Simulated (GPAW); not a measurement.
# Core-hole calculation of the Sc K edge in Sc3SnC (Pm-3m), part 2 of 3

Aim: the near-edge shape at the Sc K edge of Sc3SnC (Pm-3m), and what the core hole does to it.

GPAW 26.7.0; X-ray absorption from dipole matrix elements to empty bands, plane-wave PAW LDA.

So far. Step 2 (The field without a hole): The mesh shows no gap, so the system is treated as a metal and the core electron is put at the Fermi level (neutral cell). Step 3 (Spectrum without a core hole, Sc atom 2): Main maxima below 30 eV (height): 1.1 eV (0.61), 4.5 eV (0.45), 7.2 eV (1.30), 10.6 eV (1.52), 14.2 eV (1.40), 21.3 eV (1.35) and 28.9 eV (2.03). A K edge sees empty p states, which here mix into the lowest empty bands, so that weight starts at the zero.

## Step 5: Spectrum with XCH, Sc atom 2

The holes are 6.4 Å apart. In GPAW the data set carries the hole's charge, so charge=0 means a charged cell and charge=-1 a neutral one. The excited electron is kept in the cell, where it fills the lowest empty states and screens the hole. After the field has converged, empty bands are computed with the density fixed and the dipole matrix elements are summed.

File xas.py:

```python
import numpy as np
from ase import Atoms
from ase.parallel import parprint, paropen
from gpaw import GPAW, PW, FermiDirac, Mixer, MixerDif, setup_paths
from gpaw.test import gen
setup_paths.insert(0, '.')
gen('Sc', name='fch1s', xcname='LDA', corehole=(1, 0, 1), write_xml=True)
from gpaw.mpi import world
world.barrier()

atoms = Atoms('Sn2Sc6C2',
    cell=[[4.53027743, 0, 4.53027743],
     [0, 4.53027743, 4.53027743],
     [-4.53027743, 0, 4.53027743]],
    scaled_positions=[[0, 0, 0],
     [0.5, 0, 0.5],
     [0.5, 0, 0],
     [0, 0, 0.5],
     [0, 0.5, 0.5],
     [0.5, 0.5, 0],
     [0, 0.5, 0],
     [0.5, 0.5, 0.5],
     [0.25, 0.5, 0.75],
     [0.75, 0.5, 0.25]],
    pbc=True)
atoms.calc = calc = GPAW(legacy_gpaw=True, mode=PW(430, force_complex_dtype=True), xc='LDA', setups={2: 'fch1s'},
    kpts={'size': (5, 5, 5), 'gamma': True}, occupations=FermiDirac(0.1),
    charge=-1, mixer=Mixer(0.1, 5, 50), maxiter=150,
    convergence={'density': 0.0001, 'eigenstates': 1e-6}, txt='scf.txt')
energy = atoms.get_potential_energy() + calc.get_reference_energy()
ef = calc.get_fermi_level()
out = dict(energy=energy, fermi=ef, forces=atoms.get_forces().tolist())
parprint(f'all-electron energy {energy:.4f} eV, Fermi level {ef:.4f} eV')
ev = np.array([[calc.get_eigenvalues(k, s) for k in range(len(calc.get_ibz_k_points()))] for s in range(calc.get_number_of_spins())])
out['homo'], out['lumo'], out['counts'] = ev[ev < ef].max(), ev[ev > ef].min(), sorted(set((ev < ef).sum((0, 2)).tolist()))
out['filled'] = (ev[:, 0] < ef).sum(1).tolist()

from ase.units import Ha
from gpaw.xas import dipole_matrix_elements
nb = int(calc.get_number_of_electrons() / 2) + 143
top, nb = nb, nb + 8 + nb // 12
nscf = calc.fixed_density(kpts={'size': (5, 5, 5), 'gamma': True}, nbands=nb,
    convergence={'bands': top, 'eigenstates': 5e-3}, maxiter=60, txt='nscf.txt')
cell = atoms.cell.array
ops = [cell.T @ U.T @ np.linalg.inv(cell.T) for U in nscf.wfs.kd.symmetry.op_scc]
E = np.arange(-6, 34, 0.1)
fwhm = np.interp(E, [4, 25], [0.9, 3.5])
Y, X, zero, highest = 0, 0, 1e9, 1e9
for spin in range(nscf.get_number_of_spins()):
    wfs = nscf.wfs
    mine = wfs.bd.get_slice()  # this rank's bands
    A = dipole_matrix_elements(wfs.setups[2])
    eps = np.zeros((wfs.kd.nibzkpts, nb))
    d = np.zeros((3, A.shape[1], wfs.kd.nibzkpts, nb), complex)
    for kpt in wfs.kpt_u:
        if kpt.s == spin and 2 in kpt.P_ani:
            eps[kpt.k, mine] = kpt.eps_n * Ha
            d[:, :, kpt.k, mine] = (kpt.weight * wfs.nspins / 2) ** 0.5 * np.inner(A, kpt.P_ani[2])
    world.sum(eps)
    world.sum(d)
    T = np.einsum('amkn,bmkn->abkn', d, d.conj()).real
    T = sum(np.einsum('ai,ijkn,bj->abkn', R, T, R) for R in ops) / len(ops)
    empty = eps > ef
    zero, highest = min(zero, eps[empty].min()), min(highest, eps[:, top - 1].min())
    lines = [(eps, T, empty)] if spin == 0 else lines + [(eps, T, empty)]
for eps, T, empty in lines:
    f = np.einsum('aakn->akn', T).reshape(3, -1)
    x = eps.ravel() - zero
    w = np.interp(x, E, fwhm) / 2.35482
    g = np.exp(-0.5 * ((E[:, None] - x) / w) ** 2) / (w * (2 * np.pi) ** 0.5)
    Y = Y + (f * empty.ravel()) @ g.T
    X = X + (f * ~empty.ravel()) @ g.T
out.update(E=E.round(2).tolist(), xas=Y.tolist(), xes=X.tolist(), zero=zero, valid=highest - zero, nk=len(eps), nb=nb)
for i in range(0, len(E), 10):
    parprint(f'{E[i]:7.2f}', *(f'{v:10.3e}' for v in Y[:, i]))
import json
with paropen('out.json', 'w') as f:
    json.dump(out, f)
```

Launch:

```sh
$ OMP_NUM_THREADS=1 mpirun -n 4 gpaw python xas.py
```

Numbers of over 12 decimals in the logs are rounded to 6 here.

The program printed:

```text
Input parameters:
  charge: -1
  convergence: {density: 0.0001,
                eigenstates: 1e-06}
  kpts: {gamma: True,
         size: (5, 5, 5)}
  maxiter: 150
  mixer: {backend: pulay,
          beta: 0.1,
          method: separate,
          nmaxold: 5,
          weight: 50}
  mode: {ecut: 430.0,
         force_complex_dtype: True,
         name: pw}
  occupations: {fixmagmom: False,
                name: fermi-dirac,
                width: 0.1}
  setups: {2: fch1s}

Initialize ...

[... PAW data sets ...]

Reference energy: -457713.005162  # eV

Spin-paired calculation

[... convergence settings ...]
Symmetries present (total): 8
  [... symmetry matrices ...]

125 k-points: 5 x 5 x 5 Monkhorst-Pack grid
27 k-points in the irreducible part of the Brillouin zone
       k-points in crystal coordinates                weights
   0:     0.00000000    0.00000000    0.00000000          1/125
   1:     0.00000000    0.20000000    0.00000000          2/125
   2:     0.00000000    0.20000000    0.20000000          4/125
   3:     0.00000000    0.20000000    0.40000000          2/125
   4:     0.00000000    0.40000000   -0.40000000          4/125
   5:     0.00000000    0.40000000   -0.20000000          2/125
   6:     0.00000000    0.40000000    0.00000000          2/125
   7:     0.00000000    0.40000000    0.20000000          4/125
   8:     0.00000000    0.40000000    0.40000000          4/125
   9:     0.20000000   -0.40000000    0.00000000          2/125
          ...
  26:     0.40000000    0.40000000    0.40000000          4/125

Wave functions: Plane wave expansion
  Cutoff energy: 430.000 eV
  Number of coefficients (min, max): 3719, 3781
  Pulay-stress correction: 0.000000 eV/Ang^3 (de/decut=0.000000)
  Using FFTW library
  Wavefunction extrapolation:
    Improved wavefunction reuse through dual PAW basis

Occupation numbers: Fermi-Dirac:
  width: 0.1000  # eV

Eigensolver
   Davidson(niter=2)

Densities:
  Coarse grid: 32*32*32 grid
  Fine grid: 64*64*64 grid
  Total Charge: 0.000000

Density mixing:
  Method: separate
  Backend: pulay
  Linear mixing parameter: 0.1
  old densities: 5
  Width of damping distribution: 1.1
  Damping of long wavelength oscillations: 50

[... Hamiltonian set-up ...]
Number of atoms: 10
Number of atomic orbitals: 104
Number of bands in calculation: 66
Number of valence electrons: 103
Bands to converge: occupied

... initialized

Initializing position-dependent things.

Density initialized from atomic densities
Creating initial wave functions:
  66 bands from LCAO basis set

         C    Sc    C

         Sc         Sc

             Sn
              Sc

       Sc         Sc

             Sn

Atomic positions and initial magnetic moments

Positions:
   0 Sn     0.000000    0.000000    0.000000    ( 0.0000,  0.0000,  0.0000)
   1 Sn     0.000000    0.000000    4.530277    ( 0.0000,  0.0000,  0.0000)
   2 Sc     2.265139    0.000000    2.265139    ( 0.0000,  0.0000,  0.0000)
   3 Sc    -2.265139    0.000000    2.265139    ( 0.0000,  0.0000,  0.0000)
   4 Sc    -2.265139    2.265139    4.530277    ( 0.0000,  0.0000,  0.0000)
   5 Sc     2.265139    2.265139    4.530277    ( 0.0000,  0.0000,  0.0000)
   6 Sc     0.000000    2.265139    2.265139    ( 0.0000,  0.0000,  0.0000)
   7 Sc     0.000000    2.265139    6.795416    ( 0.0000,  0.0000,  0.0000)
   8 C     -2.265139    2.265139    6.795416    ( 0.0000,  0.0000,  0.0000)
   9 C      2.265139    2.265139    6.795416    ( 0.0000,  0.0000,  0.0000)

Unit cell:
           periodic     x           y           z      points  spacing
  1. axis:    yes    4.530277    0.000000    4.530277    32     0.1635
  2. axis:    yes    0.000000    4.530277    4.530277    32     0.1416
  3. axis:    yes   -4.530277    0.000000    4.530277    32     0.1635

  Lengths:   6.406780   6.406780   6.406780
  Angles:   60.000000  90.000000  60.000000

Effective grid spacing dv^(1/3) = 0.1784

iter:   1  -110.742469
iter:   2   -87.988003   +0.25  -0.89
iter:   3   -83.581918   -0.13  -1.27
iter:   4   -83.356890   +0.09  -1.37
iter:   5   -81.457388   -0.38  -1.36
iter:   6   -84.540508   -0.50  -1.61
iter:   7   -82.216767   -1.01  -1.51
iter:   8   -81.716483   -0.88  -1.64
iter:   9   -81.522044   -1.64  -1.71
iter:  10   -81.548777   -1.91  -1.96
iter:  11   -81.400016   -1.42  -1.93
iter:  12   -81.421870   -1.83  -2.30
iter:  13   -81.425010c  -2.20  -2.45
iter:  14   -81.411267c  -2.02  -2.50
iter:  15   -81.410600c  -2.67  -2.86
iter:  16   -81.410154c  -3.20  -3.05
iter:  17   -81.410452c  -3.03  -3.21
iter:  18   -81.410575c  -3.45  -3.28
iter:  19   -81.410355c  -3.76  -3.32
iter:  20   -81.410409c  -4.15  -3.71
iter:  21   -81.410404c  -4.31  -3.87
iter:  22   -81.410417c  -4.65  -3.96
iter:  23   -81.410423c  -4.78  -4.10c
iter:  24   -81.410434c  -4.98  -4.31c
iter:  25   -81.410430c  -5.09  -4.42c
iter:  26   -81.410435c  -5.23  -4.53c
iter:  27   -81.410433c  -5.32  -4.68c
iter:  28   -81.410432c  -5.48  -4.84c
iter:  29   -81.410432c  -5.58  -4.93c
iter:  30   -81.410435c  -5.69  -5.15c
iter:  31   -81.410435c  -5.79  -5.46c
iter:  32   -81.410435c  -5.88  -5.51c
iter:  33   -81.410435c  -5.98  -5.57c
iter:  34   -81.410435c  -6.07c -5.63c

Converged after 34 iterations.

Dipole moment: (0.000000, -0.000000, -0.000000) |e|*Ang

Energy contributions relative to reference atoms: (reference = -457713.005162)

Kinetic:        +14.629007
Potential:      -16.680138
External:        +0.000000
XC:             -80.414279
Entropy (-ST):   -0.188299
Local:           +1.149124
SIC:             +0.000000
--------------------------
Free energy:    -81.504585
Extrapolated:   -81.410435

Showing only first 2 kpts
 Kpt  Band  Eigenvalues  Occupancy
  0    49      6.68459    1.99802
  0    50      6.68459    1.99802
  0    51      6.77351    1.99519
  0    52      7.73460    0.05411

  1    49      6.28580    1.99996
  1    50      6.43492    1.99984
  1    51      6.89911    1.98322
[...]
Fermi level: 7.37636

No gap
No difference between direct/indirect transitions

Forces in eV/Ang:
  0 Sn    0.00000    0.00000    0.00000
  1 Sn    0.00000    0.00000   -0.00000
  2 Sc    0.00000    0.00000    0.00000
  3 Sc    0.00000    0.00000    0.00000
  4 Sc   -0.00000    0.00000    0.00000
  5 Sc    0.00000   -0.00000    0.00000
  6 Sc    0.00000    0.00000   -0.00000
  7 Sc    0.00000   -0.00000    0.00000
  8 C    -0.00000   -0.58986   -0.00000
  9 C    -0.00000    0.58986    0.00000
Scalar-relativistic atomic LDA calculation for Sc (Scandium, Z=21)
Core hole in 1s state (1s occupation: 1.0)
600 radial gridpoints.
|------------------------------------------------|
|------------------------------------------------|
[... the atom generator's iteration count ...]

Energy contributions:
-------------------------
Kinetic:     +599.923904
XC:           -31.351934
Potential:  -1165.237108
-------------------------
Total:       -596.665138

state      eigenvalue         ekin         rmax
-----------------------------------------------
1s^1.0 :  -170.075968   218.559873        0.047
2s^2.0 :   -19.622389    39.292564        0.276
2p^6.0 :   -16.820642    39.107669        0.221
3s^2.0 :    -2.695770     8.374742        0.880
3p^6.0 :    -1.901345     7.380150        0.895
3d^1.0 :    -0.610272     4.556744        0.924
4s^2.0 :    -0.439327     1.272882        2.638
4p^0.0 :    -0.291045     0.931272        3.098
-----------------------------------------------
(units: Bohr and Hartree)

Generating PAW setup
Kinetic energy of the core from tauc = 534.299129
Cutoffs:
rc(s)=2.320
rc(p)=2.420
rc(d)=2.260
rc(vbar)=2.260
rc(comp)=2.320
rc(nct)=2.420

Kinetic energy of the core states: 531.791014
Charge: 1.0
Core electrons: 9.0
Valence electrons: 11.0
Pseudo-core charge: 0.000001
Shape function alpha=1.858
Pseudo-electron charge 4.365555
state    eigenvalue         norm
--------------------------------
3s(2) :    -2.695770     0.374397
4s(2) :    -0.439327     0.979167
3p(6) :    -1.901345     0.210513
4p(0) :    -0.291045     0.976764
3d(1) :    -0.610272     0.395350
*d    :     0.389728
--------------------------------

Diagonalizing with gridspacing h=0.050

state   all-electron     PAW
-------------------------------
3s:      -2.695770    -2.696238
3p:      -1.901345    -1.902305
3d:      -0.610272    -0.610960
*f:                   -0.029235
-------------------------------
all-electron energy -457794.4156 eV, Fermi level 7.3764 eV
[...]
31.00  9.362e-07  7.727e-07  9.362e-07
  32.00  8.608e-07  7.559e-07  8.608e-07
  33.00  7.739e-07  7.947e-07  7.739e-07
```

Elapsed: 2.8 min, on 4 MPI ranks of Intel Xeon Platinum 8375C at 2.90GHz (Ice Lake), shared host; peak memory 0.51 GiB; 11 min of CPU time.

The Sc K spectrum, Sc atom 2, excited-electron core hole (neutral cell) (energy from the lowest empty level; intensity scaled to a mean of 1 over the first 20 eV):

```csv
E (eV),intensity
-2.00,0.00
-1.25,0.00
-0.50,0.04
0.25,0.28
1.00,0.55
1.75,0.47
2.50,0.36
3.25,0.27
4.00,0.36
4.75,0.36
5.50,0.56
6.25,0.92
7.00,1.28
7.75,1.23
8.50,1.14
9.25,1.24
10.00,1.45
10.75,1.43
11.50,1.22
12.25,1.13
13.00,1.21
13.75,1.35
14.50,1.41
15.25,1.39
16.00,1.35
16.75,1.29
17.50,1.21
18.25,1.13
19.00,1.11
19.75,1.17
20.50,1.24
21.25,1.26
22.00,1.21
22.75,1.16
23.50,1.14
24.25,1.19
25.00,1.30
25.75,1.46
26.50,1.61
27.25,1.71
28.00,1.75
28.75,1.72
29.50,1.67
30.25,1.59
31.00,1.52
31.75,1.44
```

Main maxima below 30 eV (height): 1.1 eV (0.56), 3.9 eV (0.37), 7.1 eV (1.29), 10.3 eV (1.48), 14.6 eV (1.41), 21.0 eV (1.26) and 28.0 eV (1.75). 

The total-energy difference is 4493.54 eV. One term is added: -21.68 eV, since the hole is spin-paired here and a spin-polarised one costs that much less in the free atom (computed apart). The photon energy is then 4471.86 eV. The tabulated edge of the element is 4492 eV. The functional leaves an error in such absolute values: in the free atom LDA prices this hole 12.5 eV below PBE (computed apart), and PBE is itself good to a few eV.

## Step 6: Spectrum with FCH, Sc atom 2

The holes are 6.4 Å apart. In GPAW the data set carries the hole's charge, so charge=0 means a charged cell and charge=-1 a neutral one. The excited electron is left out and a uniform background balances the charge. After the field has converged, empty bands are computed with the density fixed and the dipole matrix elements are summed.

Changed against the first core-hole run: core hole to FCH.

Edit xas.py of step 5 so:

```diff
@@ -27,3 +27,3 @@
     kpts={'size': (5, 5, 5), 'gamma': True}, occupations=FermiDirac(0.1),
-    charge=-1, mixer=Mixer(0.1, 5, 50), maxiter=150,
+    charge=0, mixer=Mixer(0.1, 5, 50), maxiter=150,
     convergence={'density': 0.0001, 'eigenstates': 1e-6}, txt='scf.txt')
```

The program printed:

```text
Input parameters:
  convergence: {density: 0.0001,
                eigenstates: 1e-06}
  kpts: {gamma: True,
         size: (5, 5, 5)}
  maxiter: 150
  mixer: {backend: pulay,
          beta: 0.1,
          method: separate,
          nmaxold: 5,
          weight: 50}
  mode: {ecut: 430.0,
         force_complex_dtype: True,
         name: pw}
  occupations: {fixmagmom: False,
                name: fermi-dirac,
[...]
*d    :     0.389728
--------------------------------

Diagonalizing with gridspacing h=0.050

state   all-electron     PAW
-------------------------------
3s:      -2.695770    -2.696238
3p:      -1.901345    -1.902305
3d:      -0.610272    -0.610960
*f:                   -0.029235
-------------------------------
all-electron energy -457801.6796 eV, Fermi level 7.1356 eV
[...]
32.00  8.894e-07  7.528e-07  8.894e-07
  33.00  8.043e-07  7.744e-07  8.043e-07
[key lines of the parts left out:]
Converged after 31 iterations.
Dipole moment: (0.000000, -0.000000, -0.000000) |e|*Ang
Free energy:    -88.762034
Fermi level: 7.13563
```

Elapsed: 2.7 min, on 4 MPI ranks; peak memory 0.5 GiB; 11 min of CPU time.

```csv
E (eV),first run,this run
-2.0,0.00,0.00
-1.0,0.00,0.00
0.0,0.18,0.13
1.0,0.55,0.47
2.0,0.43,0.47
3.0,0.26,0.28
4.0,0.36,0.38
5.0,0.43,0.36
6.0,0.75,0.63
7.0,1.28,1.23
8.0,1.20,1.25
9.0,1.17,1.16
10.0,1.45,1.39
11.0,1.37,1.47
12.0,1.14,1.20
13.0,1.21,1.18
14.0,1.38,1.36
15.0,1.40,1.44
16.0,1.35,1.38
17.0,1.27,1.31
18.0,1.15,1.20
19.0,1.11,1.12
20.0,1.20,1.18
21.0,1.26,1.27
22.0,1.21,1.25
23.0,1.15,1.18
24.0,1.17,1.16
25.0,1.30,1.26
26.0,1.52,1.47
27.0,1.69,1.67
28.0,1.75,1.77
29.0,1.71,1.75
30.0,1.62,1.67
31.0,1.52,1.57
32.0,1.42,1.47
```

The scaled spectrum changes by 4 % r.m.s. The highest intensity below 24 eV goes from 10.3 eV (1.48) to 10.6 eV (1.50).

The photon energy of the zero moves by -0.11 eV.

## Step 7: Reference energy of the cell

The cell changes for the next run, so it gets a reference energy of its own.

File scf.py:

```python
import numpy as np
from ase import Atoms
from ase.parallel import parprint, paropen
from gpaw import GPAW, PW, FermiDirac, Mixer, MixerDif, setup_paths
from gpaw.test import gen
setup_paths.insert(0, '.')
gen('Sc', name='nch1s', xcname='LDA', corehole=(1, 0, 0), write_xml=True)
from gpaw.mpi import world
world.barrier()

atoms = Atoms('SnSc3C',
    cell=[[4.53027743, 0, 0],
     [0, 4.53027743, 0],
     [0, 0, 4.53027743]],
    scaled_positions=[[0, 0, 0],
     [0.5, 0, 0.5],
     [0.5, 0.5, 0],
     [0, 0.5, 0.5],
     [0.5, 0.5, 0.5]],
    pbc=True)
atoms.calc = calc = GPAW(legacy_gpaw=True, mode=PW(430, force_complex_dtype=True), xc='LDA', setups={1: 'nch1s'},
    kpts={'size': (5, 5, 5), 'gamma': True}, occupations=FermiDirac(0.1),
    charge=0, mixer=Mixer(0.1, 5, 50), maxiter=150,
    convergence={'density': 0.0001, 'eigenstates': 1e-6}, txt='scf.txt')
energy = atoms.get_potential_energy() + calc.get_reference_energy()
ef = calc.get_fermi_level()
out = dict(energy=energy, fermi=ef, forces=atoms.get_forces().tolist())
parprint(f'all-electron energy {energy:.4f} eV, Fermi level {ef:.4f} eV')
ev = np.array([[calc.get_eigenvalues(k, s) for k in range(len(calc.get_ibz_k_points()))] for s in range(calc.get_number_of_spins())])
out['homo'], out['lumo'], out['counts'] = ev[ev < ef].max(), ev[ev > ef].min(), sorted(set((ev < ef).sum((0, 2)).tolist()))
out['filled'] = (ev[:, 0] < ef).sum(1).tolist()
import json
with paropen('out.json', 'w') as f:
    json.dump(out, f)
```

Launch:

```sh
$ OMP_NUM_THREADS=1 mpirun -n 4 gpaw python scf.py
```

The program printed:

```text
Input parameters:
  convergence: {density: 0.0001,
                eigenstates: 1e-06}
  kpts: {gamma: True,
         size: (5, 5, 5)}
  maxiter: 150
  mixer: {backend: pulay,
          beta: 0.1,
          method: separate,
          nmaxold: 5,
          weight: 50}
  mode: {ecut: 430.0,
         force_complex_dtype: True,
         name: pw}
  occupations: {fixmagmom: False,
                name: fermi-dirac,
[...]
4s(2) :    -0.157729     0.974367
3p(6) :    -1.233599     0.308068
4p(0) :    -0.055869     0.980668
3d(1) :    -0.125875     0.602148
*d    :     0.874125
--------------------------------

Diagonalizing with gridspacing h=0.050

state   all-electron     PAW
-------------------------------
3s:      -2.010394    -2.010857
3p:      -1.233599    -1.234662
3d:      -0.125875    -0.126424
*f:                    0.063053
-------------------------------
all-electron energy -231143.9718 eV, Fermi level 7.4885 eV
[key lines of the parts left out:]
Converged after 32 iterations.
Dipole moment: (-0.000000, -0.000000, -0.000000) |e|*Ang
Free energy:    -34.737898
Fermi level: 7.48849
```

It took 16 s on 4 MPI ranks; peak memory 0.22 GiB; 61 s of CPU time.

Reference energy: -231143.972 eV with the cores included.

[end of part 2 of 3]

[Banner, clock and machine lines of the logs are left out without a mark of their own.]

[Logs are printed without paths, hosts, clocks, repeated set-up lines and the standing remarks that a program may print on its own settings, such as how far it seeks lower states.]

[Hosts, paths, dates, database ids (printed as entryN), source tags and the programs' standing remarks are cut or masked in the printed files.]

[Lists of maxima count a maximum above −3 eV only where it reaches 4 % of the highest in the window and stands out from its surroundings by 2 % of it (1.5 % where it reaches 55 %); shoulders and weaker maxima are passed over, and of the rest the first, up to two pre-edge ones and the few strongest are named.]
